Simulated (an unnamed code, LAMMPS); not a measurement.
# Glassy 97GeO2-3Na2O (mol %) (93 atoms) in motion, part 3 of 3

Wanted: a short trajectory of glassy 97GeO2-3Na2O (mol %) (93 atoms) with its pair distributions.

unnamed code; Kohn-Sham DFT, PBE, PAW (set soft_2), plane waves.

The cell: 30 Ge, 2 Na and 61 O. The quench rate of 60 K/ps is orders of magnitude faster than experiment. The network of bonds at the start is that of the classical potential that made the cell. The Brillouin zone is sampled at Γ only, in a cell whose shortest periodic width is 11 Å.

So far, density (g/cm³): step 4 (structure statistics late in the run) 3.66.

## 5. Single point at the last frame (continued)

Valence density in the ac plane at fractional y = 0.534, with atoms of Ge and Na and O within 0.2 Å of it. It is the smooth field of the valence electrons, not physical close to the nuclei.

Ten steps, logarithmic in the rise over the least value, from '_' (0 e/Å³) to '@' (28 e/Å³), each cell a mean:
```
__..----::..____________..::--::..........______________________
__::++##++::........____....::....______________________________
..--##@@%%--::::--::..____......________________________________
..::==**==::::--==--..______________::++**==____________________
__............::::::..____________..==%%%%**..__________________
____________________________________::****==____________________
________________________________________..______________________
________________________________________________________________
__......______________..________________________________________
::====--..____________________........__________________........
--****++--..________________..::==++==::............::....::::::
--==++==::..________________..--++**++--......::--==++==::::....
..::::::....________________..::====--::......::==****++--..____
____________........____________......________..--++++==::______
..__________..::::::..__________________________....::..______..
--::________..::--::..____________________________________..::--
==--..______..::====::..__________________________________..--++
==::..______..::--==::..__________________________________..--==
----::..______............________________________....______..::
====::..__________....::....__________________..::----::..__..::
::::::....________..::::::::..____........____..--++++==::..__..
..--====--..________..::::--==::::--==++==::....::==++--..______
..==****++::__________..==%%%%++--==****++--..__..::::..________
..--++++==::__________..--##%%++::--==++==::____________________
```
Columns run along a (11.3 Å), rows up along c (11.3 Å). Atoms in or near the plane, at fractional coordinates: Ge at (0.10, 0.89), Na at (0.62, 0.80), O at (0.07, 0.55), O at (0.81, 0.47), O at (0.09, 0.05), O at (0.59, 0.05).

Mean Löwdin charges: Ge +1.55, Na +0.82, O -0.72 e (they miss 0.51 % of the electrons, so they add up to more than the cell's charge). The largest share in the top eV of filled states is O p (95 % of the projected weight), and in the lowest eV of empty states Ge s (48 % of the projected weight).

A closer look about Na32, one of the 2 Na atoms: 13 atoms, nearest first, numbered in the order of the input, with positions taken from that point.

```tsv
atom	x	y	z	distance (Å)	bonds	Löwdin charge (e)	Fx	Fy	Fz (eV/Å)
Na32	0.00	0.00	0.00	0.00	4	0.82	0.02	-0.09	0.01
O73	0.94	1.72	0.93	2.17	2	-0.84	-1.10	1.28	0.34
O48	-0.33	0.57	-2.30	2.39	3	-0.74	-0.95	0.26	-0.21
O83	1.73	-1.44	0.86	2.41	3	-0.76	-0.89	-0.31	-0.05
O82	-0.75	-2.17	1.14	2.56	3	-0.77	-1.35	1.00	-1.62
Ge28	0.76	-2.51	1.84	3.20	4	1.55	1.35	-0.62	2.49
O86	2.32	1.88	-1.71	3.44	2	-0.71	-1.47	0.16	-0.68
Ge16	0.82	1.93	-2.79	3.49	4	1.55	0.57	1.08	1.71
Ge11	0.19	3.21	1.40	3.50	4	1.46	0.73	-0.54	-0.94
Ge1	-2.15	0.66	-2.69	3.51	4	1.51	-1.31	-1.77	0.81
Ge5	3.34	-0.71	1.03	3.56	4	1.62	1.09	-2.62	-1.29
O92	-3.29	0.84	-1.25	3.62	2	-0.74	0.44	-0.07	0.73
O35	3.65	-0.34	-0.63	3.72	2	-0.75	-0.04	-0.21	-0.79
```

The column of bonds counts only the pairs O-Ge within 2.23 Å, O-Na within 2.73 Å; other neighbours, such as metal atoms beside each other in a compound, aren't counted, and periodic images can show an atom twice.

## 6. Results

- mean temperature, second half: 568.4 K
- temperature swing, second half: 34.4 K
- mean pressure, second half: 0.1729 GPa
- slope of the conserved energy against time, by least squares: -0.2268 meV/atom/ps
- free energy per atom: -1789.4364 eV/atom
- pressure: -2.298 GPa
- r.m.s. force component: 0.9098 eV/Å
- gap (highest filled to lowest empty level): 0.4095 eV
- wall time of the 2 DFT runs: 13 min

Over the second half of 122 fs the temperature averages 568 K with swings of 34 K r.m.s. The conserved energy stays within 0.068 meV/atom, peak to peak. The mean temperature of 568 K lies well off the 400 K of the input, so the thermostat hasn't yet brought the run to equilibrium. The run spans 0.12 ps, too short for its means to be equilibrium values. 97 % of the oxygens bridge two formers (Ge) and 3 % are non-bridging. Between filled and empty levels lie 0.409 eV (at Γ alone); a semilocal functional tends to put such gaps too low. In a disordered cell it changes from sample to sample, and tail or defect levels can set it.

What to keep in mind: The stress is far from hydrostatic: its diagonal is -1.8, -0.7, -4.4 GPa, compression counted positive. The pressure of -2.3 GPa is that of one thermal frame at a volume set beforehand, without the kinetic term.

Wall times in the study that this comes from, which may hold more runs than are used here (Na2Ge30O61, 93 atoms), on shared hosts:

| program | run | level | k-mesh | cutoff | hardware | wall time |
| --- | --- | --- | --- | --- | --- | --- |
| unnamed code | dynamics of 122 steps | PBE | 1×1×1 | 420 eV | 4 threads of Intel Xeon 6975P-C (Granite Rapids) | 13 min |
| unnamed code | SCF and DOS | PBE | 1×1×1 | 420 eV | 4 threads of Intel Xeon 6975P-C (Granite Rapids) | 16 s |

[Logs are printed without paths, hosts, clocks, repeated set-up lines and the standing remarks that a program may print on its own settings, such as how far it seeks lower states.]

[Hosts, paths, dates, database ids (printed as entryN), source tags and the programs' standing remarks are cut or masked in the printed files.]
